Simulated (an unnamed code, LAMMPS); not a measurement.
# Na+ FSI- in dimethoxyethane and ethylene carbonate and a fluorinated ether (TTE) at 490 K (144 atoms): a short ab initio trajectory, part 2 of 3

Wanted: a short trajectory of Na+ FSI- in dimethoxyethane and ethylene carbonate and a fluorinated ether (TTE) at 490 K (144 atoms) with its pair distributions.

unnamed code; Kohn-Sham DFT, PBE+D3(BJ), PAW (set soft_2), plane waves.

The cell: 36 F, 34 C, 22 O, 44 H, 2 N, 4 S and 2 Na. The network of contacts between molecules at the start is that of the classical potential that made the cell. The density was typed from a rule of thumb and may lie off the real one at this temperature. Sampling is at Γ alone, for a cell whose shortest periodic width is 13 Å.

So far. Step 3 (Single point at the start): The r.m.s. force component of 1.2 eV/Å sets the starting point.

## Step 4: Dynamics at 490 K

A Nosé–Hoover thermostat steers the temperature while disturbing the dynamics little. The time step is 0.5 fs, short enough for the stretching of bonds to hydrogen.

File input.yaml:

```yaml
crystal:
  lattice:
    - [12.90643, 0.0, 0.0]
    - [0.0, 12.90643, 0.0]
    - [0.0, 0.0, 12.90643]
  atoms:
    [... the 144 atom lines of step 3 ...]
kpoints:
  mp_grid: { grid: [1, 1, 1] }
hamiltonian:
  xc: pbe
  dispersion: d3bj
scf:
  occupations: { method: gaussian, width: 0.025 }
output:
  forces: true
md:
  timestep: 0.5
  n_steps: 160
  ensemble: nvt_nose_hoover
  temperature: 490
  initial_velocities: maxwell_boltzmann
  seed: 2984
```

On the command line:

```console
dft run input.yaml --threads 4 --pin off --max-ram 8192MiB --backend cpu --events-out ev --progress --plain --runs-dir out
```

Numbers of over 12 decimals in the logs are rounded to 6 here.

The log of the run:

```text
Warning: md: disabling space-group detection — thermal motion breaks the input geometry's symmetry, so no spatial operation reduces the k-mesh or symmetrises the density; time reversal is kept, so that k and −k are solved as one point where they differ and the mesh holds both, and exact exchange and, on two spinor components, a DFT+U term hold to it where the run has them: [...]
[...]
Crystal: 144 atoms, lattice volume = 2149.901 Å³
Basis set: ecut = 420 eV, 42115 PW (Γ), exchange–correlation on 180×180×180 points (8 copies of the dense FFT grid, shifted against one another)
Bands: 452, of which v1, the nominal top of the filled ones, is band 308 counted from 1 (307 counted from 0)
Symmetry: 1 space group operations
k-points: 1
[...]
SCF iter   1: F=—  HF=-58133.305135 eV  |F-HF|=—  |Δ(HF+E_count)|=         —  Δρ=5.58e-3  dr2=7.37e-1  ethr=1.77e-3  ⟨swp⟩=6.0  Hψ=1921  notcnv=0  defer=120
[...]
SCF iter  10: F=-58133.079770 eV  HF=-58133.079770 eV  |F-HF|=3.93e-10  |Δ(HF+E_count)|=   3.56e-8  Δρ=1.06e-6  dr2=1.61e-8  ethr=1.62e-11  ⟨swp⟩=4.0  Hψ=1230  notcnv=0
SCF 1 converged in 10 iterations: F = -58133.079770 eV  dr2 = 1.61e-8
[...]
md step     0: t =     0.00 fs  T =   490.0 K  F+E_penalty+E_count = -58133.07977012 eV  E_kin = 9.057248 eV  conserved = -58124.02252199 eV  (10 SCF iters)
[... from here on, the SCF cycles and remarks between the steps are left out ...]
md step     1: t =     0.50 fs  T =   500.6 K  F+E_penalty+E_count = -58133.27801854 eV  E_kin = 9.253854 eV  conserved = -58124.02416287 eV  (8 SCF iters)
md step     2: t =     1.00 fs  T =   512.8 K  F+E_penalty+E_count = -58133.50528372 eV  E_kin = 9.479197 eV  conserved = -58124.02607358 eV  (8 SCF iters)
md step     3: t =     1.50 fs  T =   524.9 K  F+E_penalty+E_count = -58133.72943435 eV  E_kin = 9.701549 eV  conserved = -58124.02783807 eV  (8 SCF iters)
md step     4: t =     2.00 fs  T =   535.1 K  F+E_penalty+E_count = -58133.92076852 eV  E_kin = 9.891609 eV  conserved = -58124.02904261 eV  (8 SCF iters)
md step     5: t =     2.50 fs  T =   542.6 K  F+E_penalty+E_count = -58134.05900316 eV  E_kin = 10.029556 eV  conserved = -58124.02921396 eV  (5 SCF iters)
md step     6: t =     3.00 fs  T =   547.1 K  F+E_penalty+E_count = -58134.14042585 eV  E_kin = 10.111915 eV  conserved = -58124.02810659 eV  (4 SCF iters)
md step     7: t =     3.50 fs  T =   549.4 K  F+E_penalty+E_count = -58134.18111638 eV  E_kin = 10.154359 eV  conserved = -58124.02612171 eV  (4 SCF iters)
md step     8: t =     4.00 fs  T =   551.0 K  F+E_penalty+E_count = -58134.21049431 eV  E_kin = 10.185205 eV  conserved = -58124.02436036 eV  (4 SCF iters)
md step     9: t =     4.50 fs  T =   553.4 K  F+E_penalty+E_count = -58134.25487471 eV  E_kin = 10.229602 eV  conserved = -58124.02398514 eV  (4 SCF iters)
md step    10: t =     5.00 fs  T =   556.9 K  F+E_penalty+E_count = -58134.32058525 eV  E_kin = 10.293586 eV  conserved = -58124.02528497 eV  (8 SCF iters)
md step    11: t =     5.50 fs  T =   560.5 K  F+E_penalty+E_count = -58134.38990136 eV  E_kin = 10.360290 eV  conserved = -58124.02739663 eV  (5 SCF iters)
md step    12: t =     6.00 fs  T =   562.7 K  F+E_penalty+E_count = -58134.43359467 eV  E_kin = 10.401832 eV  conserved = -58124.02897069 eV  (4 SCF iters)
md step    13: t =     6.50 fs  T =   562.6 K  F+E_penalty+E_count = -58134.43077885 eV  E_kin = 10.398287 eV  conserved = -58124.02904467 eV  (5 SCF iters)
md step    14: t =     7.00 fs  T =   560.0 K  F+E_penalty+E_count = -58134.38296372 eV  E_kin = 10.351111 eV  conserved = -58124.02767441 eV  (4 SCF iters)
md step    15: t =     7.50 fs  T =   556.2 K  F+E_penalty+E_count = -58134.31253512 eV  E_kin = 10.281426 eV  conserved = -58124.02613058 eV  (4 SCF iters)
md step    16: t =     8.00 fs  T =   552.5 K  F+E_penalty+E_count = -58134.24404845 eV  E_kin = 10.212364 eV  conserved = -58124.02584183 eV  (4 SCF iters)
md step    17: t =     8.50 fs  T =   549.2 K  F+E_penalty+E_count = -58134.18411273 eV  E_kin = 10.150652 eV  conserved = -58124.02669384 eV  (4 SCF iters)
md step    18: t =     9.00 fs  T =   545.7 K  F+E_penalty+E_count = -58134.12260170 eV  E_kin = 10.087643 eV  conserved = -58124.02721111 eV  (4 SCF iters)
md step    19: t =     9.50 fs  T =   541.9 K  F+E_penalty+E_count = -58134.05261078 eV  E_kin = 10.017301 eV  conserved = -58124.02653138 eV  (4 SCF iters)
md step    20: t =    10.00 fs  T =   538.2 K  F+E_penalty+E_count = -58133.98276777 eV  E_kin = 9.947647 eV  conserved = -58124.02526505 eV  (8 SCF iters)
md step    21: t =    10.50 fs  T =   535.3 K  F+E_penalty+E_count = -58133.92952571 eV  E_kin = 9.894088 eV  conserved = -58124.02446157 eV  (5 SCF iters)
md step    22: t =    11.00 fs  T =   533.8 K  F+E_penalty+E_count = -58133.90263260 eV  E_kin = 9.866007 eV  conserved = -58124.02448713 eV  (4 SCF iters)
md step    23: t =    11.50 fs  T =   533.5 K  F+E_penalty+E_count = -58133.89950057 eV  E_kin = 9.861124 eV  conserved = -58124.02503379 eV  (4 SCF iters)
[...]
md step   153: t =    76.50 fs  T =   561.7 K  F+E_penalty+E_count = -58135.05563912 eV  E_kin = 10.382867 eV  conserved = -58124.02386649 eV  (4 SCF iters)
md step   154: t =    77.00 fs  T =   565.0 K  F+E_penalty+E_count = -58135.12661380 eV  E_kin = 10.444176 eV  conserved = -58124.02363352 eV  (4 SCF iters)
md step   155: t =    77.50 fs  T =   570.8 K  F+E_penalty+E_count = -58135.24457092 eV  E_kin = 10.550148 eV  conserved = -58124.02555999 eV  (4 SCF iters)
md step   156: t =    78.00 fs  T =   577.4 K  F+E_penalty+E_count = -58135.38062617 eV  E_kin = 10.672925 eV  conserved = -58124.02858384 eV  (4 SCF iters)
md step   157: t =    78.50 fs  T =   582.6 K  F+E_penalty+E_count = -58135.48963246 eV  E_kin = 10.769076 eV  conserved = -58124.03098533 eV  (4 SCF iters)
md step   158: t =    79.00 fs  T =   584.5 K  F+E_penalty+E_count = -58135.53529846 eV  E_kin = 10.803327 eV  conserved = -58124.03178314 eV  (4 SCF iters)
md step   159: t =    79.50 fs  T =   582.3 K  F+E_penalty+E_count = -58135.50562617 eV  E_kin = 10.763781 eV  conserved = -58124.03094359 eV  (4 SCF iters)
md step   160: t =    80.00 fs  T =   576.9 K  F+E_penalty+E_count = -58135.41448012 eV  E_kin = 10.663995 eV  conserved = -58124.02884335 eV  (8 SCF iters)
SCF converged after 8 iterations
Free energy (F): -58135.414480 eV
[...]
Internal energy: -58135.414480 eV  (E = F + TS)
E sigma→0 (E₀):  -58135.414480 eV
Fermi energy:    1.217782 eV
[...]
--- Forces (eV/Å), atoms counted from 1 ---
  atom   1  F      1.78790115    -2.37291933     0.30406553
  atom   2  C     -0.91728173     0.68420226    -1.66813401
  atom   3  F     -0.06392122     0.93417372     2.26581223
  atom   4  C     -2.39007291    -1.19687272     2.62221306
  atom   5  F      1.51212602     0.14383011    -0.97625222
  atom   6  F      0.65208625    -0.47433339    -1.47904748
  atom   7  O     -0.44915418     2.45844501     0.10118781
  atom   8  C      2.80534723    -0.53730047    -0.83079990
  atom   9  C     -1.10017914    -0.77213533     1.32216114
  atom  10  F     -0.71729113     0.84592678    -1.15119942
  atom  11  F     -0.44401356    -0.77582374    -0.48985060
  atom  12  C      0.92943531    -0.75102444     2.32545353
  atom  13  F     -0.09534341    -0.05523993    -0.99737560
  atom  14  F     -0.82127404     0.71614305    -0.08162245
[...]
atom 143  Na     0.19918430    -0.22680815    -0.30849285
  atom 144  Na     0.51033858    -0.27558484     0.19341471
  max |Σ_I F_I| component: 2.32e-4 eV/Å
--- MD trajectory: 160 steps, t = 0.0 → 80.0 fs ---
  final state: T = 576.9 K   F+E_penalty+E_count = -58135.41448012 eV   E_kin = 10.663995 eV
  conserved energy: peak-to-peak 1.244e-2 eV (8.636e-5 eV/atom) over 80.0 fs
```

Wall time 32 min (4 threads of Arm Neoverse V2, shared host); peak memory 3.2 GiB; 2 h of CPU time.

The program notes that it switched symmetry off.

The trajectory, sampled:

| time (fs) | T (K) | potential (meV/atom) | conserved (meV/atom) |
| --- | --- | --- | --- |
| 0.0 | 490 | 0.0 | 0.00 |
| 5.5 | 560 | -9.1 | -0.03 |
| 10.5 | 535 | -5.9 | -0.01 |
| 16.0 | 526 | -4.8 | 0.00 |
| 21.5 | 514 | -3.5 | -0.04 |
| 26.5 | 477 | 1.2 | 0.02 |
| 32.0 | 547 | -7.9 | -0.02 |
| 37.5 | 556 | -9.4 | 0.00 |
| 42.5 | 545 | -8.2 | 0.01 |
| 48.0 | 568 | -11.5 | -0.01 |
| 53.5 | 551 | -9.8 | -0.01 |
| 58.5 | 527 | -7.2 | 0.00 |
| 64.0 | 571 | -13.5 | -0.03 |
| 69.5 | 537 | -9.6 | -0.01 |
| 74.5 | 561 | -13.4 | -0.03 |
| 80.0 | 577 | -16.2 | -0.04 |

Mean square displacement from the first frame to the last: F 0.18 Å², C 0.13 Å², O 0.23 Å², H 0.34 Å², N 0.12 Å², S 0.028 Å², Na 0.23 Å².

Mean square displacement against time lag:

| time lag (fs) | C (Å²) | F (Å²) | H (Å²) | N (Å²) | Na (Å²) | O (Å²) | S (Å²) |
| --- | --- | --- | --- | --- | --- | --- | --- |
| 0.5 | 3.0e-5 | 1.8e-5 | 3.1e-4 | 2.1e-5 | 1.4e-5 | 2.6e-5 | 1.0e-5 |
| 2.0 | 4.7e-4 | 2.9e-4 | 0.00483 | 3.3e-4 | 2.3e-4 | 4.1e-4 | 1.6e-4 |
| 3.5 | 0.00139 | 8.8e-4 | 0.0135 | 9.9e-4 | 7.0e-4 | 0.00124 | 4.7e-4 |
| 5.0 | 0.00272 | 0.00177 | 0.0242 | 0.00198 | 0.00142 | 0.00248 | 9.3e-4 |
| 7.0 | 0.00495 | 0.00340 | 0.0385 | 0.00374 | 0.00275 | 0.00470 | 0.00172 |
| 8.5 | 0.00685 | 0.00492 | 0.0482 | 0.00533 | 0.00402 | 0.00673 | 0.00241 |
| 10.0 | 0.00886 | 0.00668 | 0.0572 | 0.00712 | 0.00553 | 0.00902 | 0.00316 |
| 12.0 | 0.0116 | 0.00934 | 0.0689 | 0.00973 | 0.00789 | 0.0124 | 0.00421 |
| 13.5 | 0.0135 | 0.0115 | 0.0769 | 0.0118 | 0.00994 | 0.0151 | 0.00500 |
| 15.0 | 0.0154 | 0.0139 | 0.0829 | 0.0140 | 0.0122 | 0.0179 | 0.00576 |
| 16.5 | 0.0171 | 0.0164 | 0.0860 | 0.0162 | 0.0147 | 0.0209 | 0.00650 |
| 18.5 | 0.0192 | 0.0198 | 0.0852 | 0.0191 | 0.0183 | 0.0248 | 0.00743 |
| 20.0 | 0.0206 | 0.0225 | 0.0825 | 0.0213 | 0.0213 | 0.0279 | 0.00809 |
| 21.5 | 0.0220 | 0.0253 | 0.0804 | 0.0235 | 0.0244 | 0.0310 | 0.00875 |
| 23.5 | 0.0238 | 0.0291 | 0.0816 | 0.0264 | 0.0289 | 0.0353 | 0.00965 |
| 25.0 | 0.0252 | 0.0321 | 0.0864 | 0.0286 | 0.0324 | 0.0387 | 0.0104 |
| 26.5 | 0.0267 | 0.0352 | 0.0938 | 0.0308 | 0.0361 | 0.0422 | 0.0111 |
| 28.0 | 0.0283 | 0.0384 | 0.103 | 0.0331 | 0.0399 | 0.0458 | 0.0120 |
| 30.0 | 0.0307 | 0.0427 | 0.115 | 0.0362 | 0.0453 | 0.0508 | 0.0131 |
| 31.5 | 0.0327 | 0.0460 | 0.126 | 0.0386 | 0.0494 | 0.0547 | 0.0141 |
| 33.0 | 0.0349 | 0.0494 | 0.138 | 0.0411 | 0.0537 | 0.0587 | 0.0150 |
| 35.0 | 0.0382 | 0.0541 | 0.156 | 0.0444 | 0.0595 | 0.0642 | 0.0164 |
| 36.5 | 0.0408 | 0.0577 | 0.169 | 0.0468 | 0.0641 | 0.0685 | 0.0174 |
| 38.0 | 0.0436 | 0.0613 | 0.181 | 0.0492 | 0.0687 | 0.0729 | 0.0184 |
| 40.0 | 0.0474 | 0.0663 | 0.192 | 0.0523 | 0.0751 | 0.0787 | 0.0197 |

The drift taken off is the plain mean over atoms, not the centre of mass, so with hydrogen in the cell the heavy atoms' values at short lags are too large.

Over the second half of 80 fs the temperature averages 559 K with swings of 15 K r.m.s. The conserved energy stays within 0.086 meV/atom, peak to peak. From first frame to last H has the largest mean square displacement, 0.34 Å² at the end; the farthest move is 1.33 Å. The run spans 0.08 ps, too short for its means to be equilibrium values.

## Step 5: Local order late in the run

The g(r) is a mean over the second half; what follows it is taken at the last frame.

Bonds before and after, by the cutoffs listed below:

| pair | bonds before | bonds after | mean before (Å) | mean after (Å) | spread before (Å) | spread after (Å) |
| --- | --- | --- | --- | --- | --- | --- |
| H-C | 44 | 44 | 1.091 | 1.100 | 0.041 | 0.036 |
| F-C | 32 | 32 | 1.368 | 1.385 | 0.043 | 0.040 |
| F-S | 4 | 4 | 1.604 | 1.655 | 0.044 | 0.042 |
| F-Na | 2 | 2 | 2.207 | 2.553 | 0.086 | 0.068 |
| C-C | 16 | 16 | 1.522 | 1.548 | 0.032 | 0.062 |
| C-O | 26 | 26 | 1.403 | 1.401 | 0.076 | 0.066 |
| O-S | 8 | 8 | 1.466 | 1.450 | 0.028 | 0.025 |
| O-Na | 10 | 10 | 2.472 | 2.448 | 0.226 | 0.147 |
| S-N | 4 | 4 | 1.575 | 1.592 | 0.024 | 0.023 |

Density 1.31 g/cm³, 14.93 Å³ an atom.

Mean of 15 frames. g(r), total and by pair (bins of 0.2 Å):

| r (Å) | total | H-H | H-F | H-C | H-O | H-S | H-N |
| --- | --- | --- | --- | --- | --- | --- | --- |
| 1.00 | 1.53 | 0.00 | 0.00 | 10.59 | 0.00 | 0.00 | 0.00 |
| 1.20 | 1.64 | 0.00 | 0.00 | 10.13 | 0.00 | 0.00 | 0.00 |
| 1.40 | 2.67 | 0.00 | 0.00 | 0.00 | 0.00 | 0.00 | 0.00 |
| 1.60 | 0.81 | 0.64 | 0.00 | 0.00 | 0.00 | 0.00 | 0.00 |
| 1.80 | 0.55 | 5.47 | 0.14 | 0.00 | 0.08 | 0.00 | 0.00 |
| 2.00 | 0.90 | 0.67 | 2.00 | 0.75 | 4.42 | 0.00 | 0.00 |
| 2.20 | 1.50 | 0.45 | 1.08 | 2.76 | 3.02 | 0.00 | 0.00 |
| 2.40 | 1.61 | 1.47 | 1.19 | 0.74 | 0.16 | 0.00 | 0.00 |
| 2.60 | 1.02 | 1.36 | 1.46 | 0.89 | 0.87 | 0.00 | 0.00 |
| 2.80 | 0.86 | 0.76 | 1.09 | 1.01 | 1.04 | 0.04 | 0.16 |
| 3.00 | 0.89 | 1.24 | 0.87 | 0.90 | 0.99 | 1.27 | 1.52 |
| 3.20 | 0.75 | 0.83 | 0.93 | 0.76 | 1.23 | 0.73 | 0.82 |
| 3.40 | 0.92 | 0.59 | 1.08 | 0.72 | 1.33 | 2.33 | 1.02 |
| 3.60 | 0.85 | 0.68 | 0.77 | 0.66 | 0.74 | 1.59 | 1.00 |
| 3.80 | 0.80 | 0.76 | 0.82 | 0.69 | 0.82 | 1.31 | 0.86 |
| 4.00 | 0.92 | 0.86 | 0.97 | 0.96 | 0.89 | 1.25 | 0.93 |
| 4.20 | 0.93 | 0.67 | 0.89 | 0.85 | 0.98 | 1.73 | 0.77 |
| 4.40 | 0.90 | 0.88 | 0.84 | 0.81 | 0.97 | 1.39 | 1.07 |
| 4.60 | 1.06 | 0.81 | 0.97 | 0.80 | 0.96 | 1.71 | 2.13 |
| 4.80 | 1.04 | 1.04 | 0.92 | 0.75 | 1.35 | 0.86 | 2.21 |
| 5.00 | 0.97 | 0.96 | 0.98 | 0.88 | 1.10 | 0.79 | 1.46 |
| 5.20 | 1.00 | 1.02 | 0.95 | 0.86 | 0.97 | 0.97 | 1.01 |
| 5.40 | 1.04 | 0.98 | 0.98 | 0.98 | 0.91 | 0.93 | 1.07 |
| 5.60 | 1.00 | 1.05 | 1.01 | 0.87 | 1.04 | 1.37 | 0.86 |
| 5.80 | 1.00 | 0.96 | 0.97 | 0.97 | 1.05 | 1.23 | 1.56 |
| 6.00 | 1.00 | 0.96 | 0.86 | 1.23 | 1.12 | 0.80 | 1.03 |
| 6.20 | 0.96 | 1.07 | 0.87 | 1.08 | 0.88 | 0.83 | 0.99 |
| 6.40 | 0.98 | 1.11 | 1.02 | 0.99 | 1.07 | 0.81 | 0.82 |

Bonds by pair of elements; cutoffs follow the first minimum of g(r), held within bounds set by covalent radii, and pairs that aren't listed don't count as bonded:

| pair A-B | cutoff (Å) | bonds | mean length (Å) | spread (Å) | shortest (Å) | B about A | A about B |
| --- | --- | --- | --- | --- | --- | --- | --- |
| H-C | 1.34 | 44 | 1.1 | 0.036 | 1.03 | 1 | 1.29 |
| F-C | 1.62 | 32 | 1.39 | 0.04 | 1.30 | 0.889 | 0.941 |
| F-S | 1.98 | 4 | 1.66 | 0.042 | 1.60 | 0.111 | 1 |
| F-Na | 2.77 | 2 | 2.55 | 0.068 | 2.48 | 0.056 | 1 |
| C-C | 1.85 | 16 | 1.55 | 0.062 | 1.46 | 0.941 | 0.941 |
| C-O | 1.73 | 26 | 1.40 | 0.066 | 1.24 | 0.765 | 1.18 |
| O-S | 1.93 | 8 | 1.45 | 0.025 | 1.41 | 0.364 | 2 |
| O-Na | 3.09 | 10 | 2.45 | 0.147 | 2.13 | 0.455 | 5 |
| S-N | 2.12 | 4 | 1.59 | 0.023 | 1.55 | 1 | 2 |

How many atoms have how many bonded neighbours:

| element | mean | 1 | 2 | 3 | 4 | 6 |
| --- | --- | --- | --- | --- | --- | --- |
| C | 3.94 | 0 | 0 | 2 | 32 | 0 |
| F | 1.06 | 34 | 2 | 0 | 0 | 0 |
| H | 1 | 44 | 0 | 0 | 0 | 0 |
| N | 2 | 0 | 2 | 0 | 0 | 0 |
| Na | 6 | 0 | 0 | 0 | 0 | 2 |
| O | 2 | 4 | 14 | 4 | 0 | 0 |
| S | 4 | 0 | 0 | 0 | 4 | 0 |

Bond angles (no mean is given where the spread exceeds 20°):

| angle | count | mean (°) | spread (°) |
| --- | --- | --- | --- |
| C-C-F | 40 | 110 | 4.5 |
| H-C-O | 36 | 110 | 6 |
| C-C-H | 32 | 111 | 5.1 |
| H-C-H | 24 | 107 | 4.9 |
| O-Na-O | 21 | - | - |

Bond length by coordination (bonds to H left out):

| element | coordination | atoms | mean bond length (Å) |
| --- | --- | --- | --- |
| C | 3 | 2 | 1.31 |
| C | 4 | 32 | 1.46 |
| F | 1 | 34 | 1.42 |
| F | 2 | 2 | 1.97 |
| O | 1 | 4 | 1.44 |
| O | 2 | 14 | 1.62 |
| O | 3 | 4 | 1.77 |

Rings of the network by King's shortest-path rule, up to 12 atoms, one path for each pair of neighbours; H, halogens, alkali and alkaline-earth atoms are left out, and the last column divides by all other atoms, bonded or not:

| ring size (atoms) | rings | per network atom |
| --- | --- | --- |
| 5 | 2 | 0.032 |

Counting bonds as in the table, 94 % of C atoms have 4, 94 % of F atoms have 1, all H atoms have 1 and all N atoms have 2 bonded neighbours. The C-C-F angle averages 110° with a spread of 4°. All rings counted have 5 atoms.

(Part 2 of 3 ends here.)

[Logs are printed without paths, hosts, clocks, repeated set-up lines and the standing remarks that a program may print on its own settings, such as how far it seeks lower states.]

[Hosts, paths, dates, database ids (printed as entryN), source tags and the programs' standing remarks are cut or masked in the printed files.]
